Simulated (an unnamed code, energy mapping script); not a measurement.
# ScNiO2 in a distorted infinite layer structure: J from the energies of magnetic orders (plane buckled by 5°)

Wanted: the magnetic order of ScNiO2 in a distorted infinite layer structure, its couplings and an estimate of its ordering temperature, by PBEsol+U (5.7 eV).

Calculated with the unnamed code; PBEsol with U = 5.7 eV on Ni d, ortho-atomic projectors; plane waves, U on orthogonalised atomic orbitals unless named otherwise, collinear spin, no spin–orbit coupling.

This is a report of a sequence of runs, with most program output left out.

### Step 1. Set-up

It takes space group P-4m2 (No. 115, tetragonal). The conventional cell has a = 3.754 Å, b = 3.754 Å, c = 2.839 Å, α = 90.00°, β = 90.00°, γ = 90.00°. Nearest to Sc lie 8 O at 2.26 to 2.46 Å. Nearest to Ni lie 4 O at 1.88 Å. O has 2 Ni at 1.88 Å and 4 Sc at 2.26 to 2.46 Å nearest. infinite layer prototype, lattice guessed from radii. Farther neighbours and most contacts between anions are not listed.

This cell was built for the study (infinite layer prototype, lattice guessed from radii), not taken from an experiment; the compound need not form in this structure.

The parent cell was relaxed beforehand in the unnamed code under PBEsol with U = 5.4 eV on Ni d, ortho-atomic projectors, from parallel moments.

This cell differs from the relaxed one by: plane buckled by 5°. The bonds from the magnetic cation to the anions keep their length, so the cell shrinks in the plane.

The U corrects the self-interaction that lets semilocal functionals spread d and f electrons too far. Its value here is typed, not computed.

### Step 2. One set of occupation matrices for all orders

A corrected shell can settle in several orbital fillings. One parallel run, with an occupation width a fifth wider than the orders use, therefore is to supply the occupation matrices. All orders start from them.

The input, input.yaml:

```yaml
crystal:
  lattice:
    - [3.7538686725, 0.0, 0.0]
    - [0.0, 3.7538686725, 0.0]
    - [0.0, 0.0, 2.839072002]
  atoms:
    - { symbol: Sc, position: [0.5, 0.5, 0.5] }
    - { symbol: Ni, position: [0.0, 0.0, 0.0], spin: 2.0 }
    - { symbol: O, position: [0.5, 0.0, 0.05783949] }
    - { symbol: O, position: [0.0, 0.5, 0.94216051] }
magnetization:
  spin_polarized: true
kpoints:
  mp_grid: { grid: [10, 10, 13] }
hamiltonian:
  xc: pbesol
  hubbard:
    sites: [{ species: Ni, l: d, u_eff: 5.7 }]
    projectors: ortho-atomic
scf:
  occupations: { method: fermi_dirac, width: 0.06 }
output:
  eigenvalues: true
```

Started as:

```bash
$ dft run input.yaml --threads 4 --pin off --max-ram 8192MiB --backend cpu --events-out ev --progress --plain --runs-dir out
```

Wall time 92 s (4 threads of Arm Neoverse V1, shared host); peak memory 1.6 GiB.

Read from the output:

| Item | Value |
| --- | --- |
| final state | ferromagnetic |
| electrons in the corrected shells | 8.766 e |
| largest moment | 0.747 μB |

### Step 3. Run 1 (parallel; cell A, 8 atoms)

Each cell gets its own parallel run on the same mesh, so that most of the mesh error cancels in the differences.

The input, input.yaml:

```yaml
crystal:
  lattice:
    - [3.7538686725, 0.0, 0.0]
    - [0.0, 3.7538686725, 0.0]
    - [0.0, 0.0, 5.678144004]
  atoms:
    - { symbol: Sc, position: [0.5, 0.5, 0.25] }
    - { symbol: Sc, position: [0.5, 0.5, 0.75] }
    - { symbol: Ni, position: [0.0, 0.0, 0.0], spin: 2.0 }
    - { symbol: Ni, position: [0.0, 0.0, 0.5], spin: 2.0 }
    - { symbol: O, position: [0.5, 0.0, 0.028919745] }
    - { symbol: O, position: [0.5, 0.0, 0.528919745] }
    - { symbol: O, position: [0.0, 0.5, 0.471080255] }
    - { symbol: O, position: [0.0, 0.5, 0.971080255] }
magnetization:
  spin_polarized: true
kpoints:
  mp_grid: { grid: [10, 10, 7] }
hamiltonian:
  xc: pbesol
  hubbard:
    sites:
      - { species: Ni, l: d, u_eff: 5.7 }
      - { site: 2, l: d, u_eff: 5.7, starting_ns: [{ spin: up, occupation_matrix: ni2_major }, { spin: down, occupation_matrix: ni2_minor }] }
      - { site: 3, l: d, u_eff: 5.7, starting_ns: [{ spin: up, occupation_matrix: ni2_major }, { spin: down, occupation_matrix: ni2_minor }] }
    projectors: ortho-atomic
    occupation_matrices:
      ni2_major:
        matrix:
          - [0.929, 0.0, 0.0, 0.0, 0.0]
          - [0.0, 0.978, 0.0, 0.0, 0.0]
          - [0.0, 0.0, 0.978, 0.0, 0.0]
          - [0.0, 0.0, 0.0, 0.89, 0.0]
          - [0.0, 0.0, 0.0, 0.0, 0.983]
      ni2_minor:
        matrix:
          - [0.902, 0.0, 0.0, 0.0, 0.0]
          - [0.0, 0.97, 0.0, 0.0, 0.0]
          - [0.0, 0.0, 0.97, 0.0, 0.0]
          - [0.0, 0.0, 0.0, 0.187, 0.0]
          - [0.0, 0.0, 0.0, 0.0, 0.978]
scf:
  occupations: { method: fermi_dirac, width: 0.05 }
output:
  eigenvalues: true
```

Elapsed: 33 s, on 4 threads; peak memory 0.86 GiB.

Spin moment in the sphere by atom:

| atom | spin moment in the sphere (μB) |
| --- | --- |
| Sc1 | 0.003 |
| Sc2 | 0.003 |
| Ni3 | 0.749 |
| Ni4 | 0.749 |
| O5 | 0.000 |
| O6 | 0.000 |
| O7 | 0.000 |
| O8 | 0.000 |

The run ends ferromagnetic.

### Step 4. Compensated +− start in cell A (8 atoms)

This order reverses 2 of the 2 neighbours at 2.84 Å, 0 of the 4 neighbours at 3.75 Å and 8 of the 8 neighbours at 4.71 Å, counted for an average magnetic atom.

Edit input.yaml of step 3 so:

```diff
@@ -9,3 +9,3 @@
     - { symbol: Ni, position: [0.0, 0.0, 0.0], spin: 2.0 }
-    - { symbol: Ni, position: [0.0, 0.0, 0.5], spin: 2.0 }
+    - { symbol: Ni, position: [0.0, 0.0, 0.5], spin: -2.0 }
     - { symbol: O, position: [0.5, 0.0, 0.028919745] }
@@ -24,3 +24,3 @@
       - { site: 2, l: d, u_eff: 5.7, starting_ns: [{ spin: up, occupation_matrix: ni2_major }, { spin: down, occupation_matrix: ni2_minor }] }
-      - { site: 3, l: d, u_eff: 5.7, starting_ns: [{ spin: up, occupation_matrix: ni2_major }, { spin: down, occupation_matrix: ni2_minor }] }
+      - { site: 3, l: d, u_eff: 5.7, starting_ns: [{ spin: up, occupation_matrix: ni2_minor }, { spin: down, occupation_matrix: ni2_major }] }
     projectors: ortho-atomic
```

The job ended after 18 s (4 threads; peak memory 0.8 GiB).

Spin moment in the sphere by atom:

```csv
atom,spin moment in the sphere (μB)
Sc1,0.000
Sc2,0.000
Ni3,0.749
Ni4,-0.749
O5,0.002
O6,-0.002
O7,-0.002
O8,0.002
```

The run ends antiferromagnetic, 1.07 meV a magnetic atom above the parallel order of its cell (energies taken at zero occupation width, not the printed F).

### Step 5. Parallel start in cell B (8 atoms)

The parallel order again, as the reference for this cell.

This run holds the same structure in another cell (a 3.754 → 2.839 Å, c 5.678 → 7.508 Å).

The input, input.yaml:

```yaml
crystal:
  lattice:
    - [0.0, 0.0, 2.839072002]
    - [3.7538686725, 0.0, 0.0]
    - [0.0, 7.507737345, 0.0]
  atoms:
    - { symbol: Sc, position: [0.5, 0.5, 0.25] }
    - { symbol: Sc, position: [0.5, 0.5, 0.75] }
    - { symbol: Ni, position: [0.0, 0.0, 0.0], spin: 2.0 }
    - { symbol: Ni, position: [0.0, 0.0, 0.5], spin: 2.0 }
    - { symbol: O, position: [0.05783949, 0.5, 0.0] }
    - { symbol: O, position: [0.05783949, 0.5, 0.5] }
    - { symbol: O, position: [0.94216051, 0.0, 0.25] }
    - { symbol: O, position: [0.94216051, 0.0, 0.75] }
magnetization:
  spin_polarized: true
kpoints:
  mp_grid: { grid: [13, 10, 5] }
hamiltonian:
  xc: pbesol
  hubbard:
    sites:
      - { species: Ni, l: d, u_eff: 5.7 }
      - { site: 2, l: d, u_eff: 5.7, starting_ns: [{ spin: up, occupation_matrix: ni2_major }, { spin: down, occupation_matrix: ni2_minor }] }
      - { site: 3, l: d, u_eff: 5.7, starting_ns: [{ spin: up, occupation_matrix: ni2_major }, { spin: down, occupation_matrix: ni2_minor }] }
    projectors: ortho-atomic
    occupation_matrices:
      ni2_major:
        matrix:
          - [0.929, 0.0, 0.0, 0.0, 0.0]
          - [0.0, 0.978, 0.0, 0.0, 0.0]
          - [0.0, 0.0, 0.978, 0.0, 0.0]
          - [0.0, 0.0, 0.0, 0.89, 0.0]
          - [0.0, 0.0, 0.0, 0.0, 0.983]
      ni2_minor:
        matrix:
          - [0.902, 0.0, 0.0, 0.0, 0.0]
          - [0.0, 0.97, 0.0, 0.0, 0.0]
          - [0.0, 0.0, 0.97, 0.0, 0.0]
          - [0.0, 0.0, 0.0, 0.187, 0.0]
          - [0.0, 0.0, 0.0, 0.0, 0.978]
scf:
  occupations: { method: fermi_dirac, width: 0.05 }
output:
  eigenvalues: true
```

Elapsed: 48 s, on 4 threads; peak memory 1.1 GiB.

The run ends ferromagnetic. For each magnetic atom its energy differs from the parallel run of the first cell by 0.75 meV, an error that one common reference would have brought in.

### Step 6. Compensated +− start in cell B (8 atoms)

This order reverses 0 of the 2 neighbours at 2.84 Å, 2 of the 4 neighbours at 3.75 Å and 4 of the 8 neighbours at 4.71 Å, counted for an average magnetic atom.

Edit input.yaml of step 5 so:

```diff
@@ -9,3 +9,3 @@
     - { symbol: Ni, position: [0.0, 0.0, 0.0], spin: 2.0 }
-    - { symbol: Ni, position: [0.0, 0.0, 0.5], spin: 2.0 }
+    - { symbol: Ni, position: [0.0, 0.0, 0.5], spin: -2.0 }
     - { symbol: O, position: [0.05783949, 0.5, 0.0] }
@@ -24,3 +24,3 @@
       - { site: 2, l: d, u_eff: 5.7, starting_ns: [{ spin: up, occupation_matrix: ni2_major }, { spin: down, occupation_matrix: ni2_minor }] }
-      - { site: 3, l: d, u_eff: 5.7, starting_ns: [{ spin: up, occupation_matrix: ni2_major }, { spin: down, occupation_matrix: ni2_minor }] }
+      - { site: 3, l: d, u_eff: 5.7, starting_ns: [{ spin: up, occupation_matrix: ni2_minor }, { spin: down, occupation_matrix: ni2_major }] }
     projectors: ortho-atomic
```

Elapsed: 33 s, on 4 threads; peak memory 1 GiB.

The run ends antiferromagnetic, 79.43 meV a magnetic atom above the parallel order of its cell (energies taken at zero occupation width, not the printed F).

### Step 7. Run 5 (parallel; cell C, 8 atoms)

This run holds the same structure in another cell (a 2.839 → 4.707 Å, b 3.754 → 4.707 Å, c 7.508 → 4.707 Å, α 90.0 → 105.8°, β 90.0 → 111.3°, γ 90.0 → 111.3°).

The input, input.yaml:

```yaml
crystal:
  lattice:
    - [3.7538686725, 0.0, 2.839072002]
    - [0.0, -3.7538686725, -2.839072002]
    - [0.0, 3.7538686725, -2.839072002]
  atoms:
    - { symbol: Sc, position: [0.5, 0.25, 0.75] }
    - { symbol: Sc, position: [0.5, 0.75, 0.25] }
    - { symbol: Ni, position: [0.0, 0.5, 0.5], spin: 2.0 }
    - { symbol: Ni, position: [0.0, 0.0, 0.0], spin: 2.0 }
    - { symbol: O, position: [0.5, 0.721080255, 0.721080255] }
    - { symbol: O, position: [0.5, 0.221080255, 0.221080255] }
    - { symbol: O, position: [0.0, 0.778919745, 0.278919745] }
    - { symbol: O, position: [0.0, 0.278919745, 0.778919745] }
magnetization:
  spin_polarized: true
kpoints:
  mp_grid: { grid: [10, 10, 10] }
hamiltonian:
  xc: pbesol
  hubbard:
    sites:
      - { species: Ni, l: d, u_eff: 5.7 }
      - { site: 2, l: d, u_eff: 5.7, starting_ns: [{ spin: up, occupation_matrix: ni2_major }, { spin: down, occupation_matrix: ni2_minor }] }
      - { site: 3, l: d, u_eff: 5.7, starting_ns: [{ spin: up, occupation_matrix: ni2_major }, { spin: down, occupation_matrix: ni2_minor }] }
    projectors: ortho-atomic
    occupation_matrices:
      ni2_major:
        matrix:
          - [0.929, 0.0, 0.0, 0.0, 0.0]
          - [0.0, 0.978, 0.0, 0.0, 0.0]
          - [0.0, 0.0, 0.978, 0.0, 0.0]
          - [0.0, 0.0, 0.0, 0.89, 0.0]
          - [0.0, 0.0, 0.0, 0.0, 0.983]
      ni2_minor:
        matrix:
          - [0.902, 0.0, 0.0, 0.0, 0.0]
          - [0.0, 0.97, 0.0, 0.0, 0.0]
          - [0.0, 0.0, 0.97, 0.0, 0.0]
          - [0.0, 0.0, 0.0, 0.187, 0.0]
          - [0.0, 0.0, 0.0, 0.0, 0.978]
scf:
  occupations: { method: fermi_dirac, width: 0.05 }
output:
  eigenvalues: true
```

Elapsed: 41 s, on 4 threads; peak memory 0.96 GiB; 2.7 min of CPU time.

The run ends ferromagnetic. For each magnetic atom its energy differs from the parallel run of the first cell by 1.53 meV, an error that one common reference would have brought in.

### Step 8. Order 6: compensated +−, cell C of 8 atoms

This order reverses 2 of the 2 neighbours at 2.84 Å, 4 of the 4 neighbours at 3.75 Å and 0 of the 8 neighbours at 4.71 Å, counted for an average magnetic atom.

Edit input.yaml of step 7 so:

```diff
@@ -9,3 +9,3 @@
     - { symbol: Ni, position: [0.0, 0.5, 0.5], spin: 2.0 }
-    - { symbol: Ni, position: [0.0, 0.0, 0.0], spin: 2.0 }
+    - { symbol: Ni, position: [0.0, 0.0, 0.0], spin: -2.0 }
     - { symbol: O, position: [0.5, 0.721080255, 0.721080255] }
@@ -24,3 +24,3 @@
       - { site: 2, l: d, u_eff: 5.7, starting_ns: [{ spin: up, occupation_matrix: ni2_major }, { spin: down, occupation_matrix: ni2_minor }] }
-      - { site: 3, l: d, u_eff: 5.7, starting_ns: [{ spin: up, occupation_matrix: ni2_major }, { spin: down, occupation_matrix: ni2_minor }] }
+      - { site: 3, l: d, u_eff: 5.7, starting_ns: [{ spin: up, occupation_matrix: ni2_minor }, { spin: down, occupation_matrix: ni2_major }] }
     projectors: ortho-atomic
```

Run time: 21 s. Hardware: 4 threads; peak memory 0.89 GiB; 84 s of CPU time.

The run ends antiferromagnetic, 134.26 meV a magnetic atom above the parallel order of its cell (energies taken at zero occupation width, not the printed F).

### Step 9. Parallel start in cell D (8 atoms)

A new cell needs its own zero of energy.

This run holds the same structure in another cell (a 4.707 → 2.839 Å, b 4.707 → 5.309 Å, c 4.707 → 5.309 Å, α 105.8 → 90.0°, β 111.3 → 90.0°, γ 111.3 → 90.0°).

The input, input.yaml:

```yaml
crystal:
  lattice:
    - [0.0, 0.0, -2.839072002]
    - [3.7538686725, 3.7538686725, 0.0]
    - [3.7538686725, -3.7538686725, 0.0]
  atoms:
    - { symbol: Sc, position: [0.5, 0.5, 0.0] }
    - { symbol: Sc, position: [0.5, 0.0, 0.5] }
    - { symbol: Ni, position: [0.0, 0.0, 0.0], spin: 2.0 }
    - { symbol: Ni, position: [0.0, 0.5, 0.5], spin: 2.0 }
    - { symbol: O, position: [0.94216051, 0.25, 0.25] }
    - { symbol: O, position: [0.94216051, 0.75, 0.75] }
    - { symbol: O, position: [0.05783949, 0.25, 0.75] }
    - { symbol: O, position: [0.05783949, 0.75, 0.25] }
magnetization:
  spin_polarized: true
kpoints:
  mp_grid: { grid: [13, 7, 7] }
hamiltonian:
  xc: pbesol
  hubbard:
    sites:
      - { species: Ni, l: d, u_eff: 5.7 }
      - { site: 2, l: d, u_eff: 5.7, starting_ns: [{ spin: up, occupation_matrix: ni2_major }, { spin: down, occupation_matrix: ni2_minor }] }
      - { site: 3, l: d, u_eff: 5.7, starting_ns: [{ spin: up, occupation_matrix: ni2_major }, { spin: down, occupation_matrix: ni2_minor }] }
    projectors: ortho-atomic
    occupation_matrices:
      ni2_major:
        matrix:
          - [0.929, 0.0, 0.0, 0.0, 0.0]
          - [0.0, 0.978, 0.0, 0.0, 0.0]
          - [0.0, 0.0, 0.978, 0.0, 0.0]
          - [0.0, 0.0, 0.0, 0.89, 0.0]
          - [0.0, 0.0, 0.0, 0.0, 0.983]
      ni2_minor:
        matrix:
          - [0.902, 0.0, 0.0, 0.0, 0.0]
          - [0.0, 0.97, 0.0, 0.0, 0.0]
          - [0.0, 0.0, 0.97, 0.0, 0.0]
          - [0.0, 0.0, 0.0, 0.187, 0.0]
          - [0.0, 0.0, 0.0, 0.0, 0.978]
scf:
  occupations: { method: fermi_dirac, width: 0.05 }
output:
  eigenvalues: true
```

The job ended after 25 s (4 threads; peak memory 0.78 GiB; 96 s of CPU time).

The run ends ferromagnetic. For each magnetic atom its energy differs from the parallel run of the first cell by 3.77 meV, an error that one common reference would have brought in.

### Step 10. Run 8 (compensated +−; cell D, 8 atoms)

This order reverses 0 of the 2 neighbours at 2.84 Å, 4 of the 4 neighbours at 3.75 Å and 8 of the 8 neighbours at 4.71 Å, counted for an average magnetic atom.

Edit input.yaml of step 9 so:

```diff
@@ -9,3 +9,3 @@
     - { symbol: Ni, position: [0.0, 0.0, 0.0], spin: 2.0 }
-    - { symbol: Ni, position: [0.0, 0.5, 0.5], spin: 2.0 }
+    - { symbol: Ni, position: [0.0, 0.5, 0.5], spin: -2.0 }
     - { symbol: O, position: [0.94216051, 0.25, 0.25] }
@@ -24,3 +24,3 @@
       - { site: 2, l: d, u_eff: 5.7, starting_ns: [{ spin: up, occupation_matrix: ni2_major }, { spin: down, occupation_matrix: ni2_minor }] }
-      - { site: 3, l: d, u_eff: 5.7, starting_ns: [{ spin: up, occupation_matrix: ni2_major }, { spin: down, occupation_matrix: ni2_minor }] }
+      - { site: 3, l: d, u_eff: 5.7, starting_ns: [{ spin: up, occupation_matrix: ni2_minor }, { spin: down, occupation_matrix: ni2_major }] }
     projectors: ortho-atomic
```

Wall time 14 s (4 threads); peak memory 0.73 GiB; 56 s of CPU time.

The run ends antiferromagnetic, 120.57 meV a magnetic atom above the parallel order of its cell (energies taken at zero occupation width, not the printed F).

### Step 11. Mapping onto a Heisenberg model

Each energy difference is a sum of couplings weighted by the pairs that the order reverses. A few near shells are fitted to the differences by least squares. Energies are those extrapolated to zero occupation width, not the free energies F.

Energies from the parallel order of the same cell:

| order | atoms | energy (meV a magnetic atom) | moments (μB) | moments kept as typed | opposed neighbours at 2.84, 3.75, 4.71 Å |
| --- | --- | --- | --- | --- | --- |
| parallel in cell A | 8 | 0.00 | 0.75 | yes | 0, 0, 0 |
| compensated +− in cell A | 8 | 1.07 | 0.75 | yes | 2, 0, 8 |
| parallel in cell B | 8 | 0.00 | 0.75 | yes | 0, 0, 0 |
| compensated +− in cell B | 8 | 79.43 | 0.74 | yes | 0, 2, 4 |
| parallel in cell C | 8 | 0.00 | 0.74 | yes | 0, 0, 0 |
| compensated +− in cell C | 8 | 134.26 | 0.78 | yes | 2, 4, 0 |
| parallel in cell D | 8 | 0.00 | 0.75 | yes | 0, 0, 0 |
| compensated +− in cell D | 8 | 120.57 | 0.85 | yes | 0, 4, 8 |

Couplings from the energies, with E = −Σ J e·e over ordered pairs:

```
 pair  distance (Å)  neighbours  J (meV)
Ni–Ni          2.84           2    0.888
Ni–Ni          3.75           4     16.3
Ni–Ni          4.71           8   -0.155
```

These orders cannot tell some unfitted shells from fitted ones: the value at 3.75 Å holds J(3.75) + 2 J(6.81); other unfitted shells add to the values wholly or in part.

Adding the shell at 5.31 Å gives 1.8, 16, -0.39 and 2.4 meV, an exact solve that tests nothing.

Limits of this fit: it misses the energies by up to 15 meV, so no temperature is drawn; the parallel runs differ by 3.8 meV between cells, so mesh or basis is not converged.

### Step 12. Against the first cell

The first set of orders, under PBEsol+U (5.7 eV), plane buckled by 0°, took 9.3 min of CPU time summed over its finished orders (seed run apart), these 15 min.

| quantity | this set | first set |
| --- | --- | --- |
| J at 2.84 Å, meV | 0.888 | 3.32 |
| J at 3.75 Å (3.77 Å in the first set), meV | 16.3 | 19.5 |
| J at 4.71 Å (4.72 Å in the first set), meV | -0.155 | -0.836 |

The coupling that led in the first set goes from 19.5 to 16.3 meV.

### Step 13. What came out

```yaml
lowest_order_tried: parallel
largest_fitted_value_a_combination_of_shells_ni_ni_at_3p75_a: 16.3 meV
```

What this shows: Of the orders tried, ScNiO2 in a distorted infinite layer structure (plane buckled by 5°) prefers parallel moments under PBEsol+U (5.7 eV). The largest fitted value is 16 meV, at 3.75 Å. It is a combination of shells that these orders cannot split, so neither its size nor its sign can be laid on that pair alone. The orders also reverse pairs at 5.31 Å, which are not fitted, so the fitted values hold their part too. No fitted order reverses the pairs at 5.68 Å, so their coupling is unknown and is set to zero in the model. With 4 differences for 3 couplings the fit misses by 15 meV at most, which is not small: farther shells, terms beyond the Heisenberg form or the mesh can cause that. In the fitted orders moments change by up to 13 % against the parallel run of the same cell, so the mapping is rough. Every order is gapless on its mesh at this level. In a metal exchange reaches farther, and a short model of fixed moments is less apt; where the compound is in fact an insulator, these couplings come from a wrongly metallic state. The fit is in doubt: the parallel runs differ by 3.8 meV between cells, so mesh or basis is not converged. The couplings are then rough, the small ones most of all. The cell was built from a prototype and relaxed before the change was imposed without further relaxation; a distortion that needs a larger cell, or another structure that the compound may prefer, is not captured.

27 further runs of the session are left out of this account and of its counts and ranges: runs hit by known faults of a program or its files, repeats, responses too ill-conditioned to give a U, cells squeezed past sense, harmless faults, or fits whose shells could not be counted again from the structure.

[Logs and program files are shortened in this print: banners, set-up blocks, solver, clock and traceback lines can be left out without a mark of their own.]

[Logs are printed without paths, hosts, clocks, repeated set-up lines and the standing remarks that a program may print on its own settings, such as how far it seeks lower states.]

[Hosts, paths, dates, database ids (printed as entryN), source tags and the programs' standing remarks are cut or masked in the printed files.]

[Where a cell is said to come from a database of computed structures, the database is the Materials Project.]
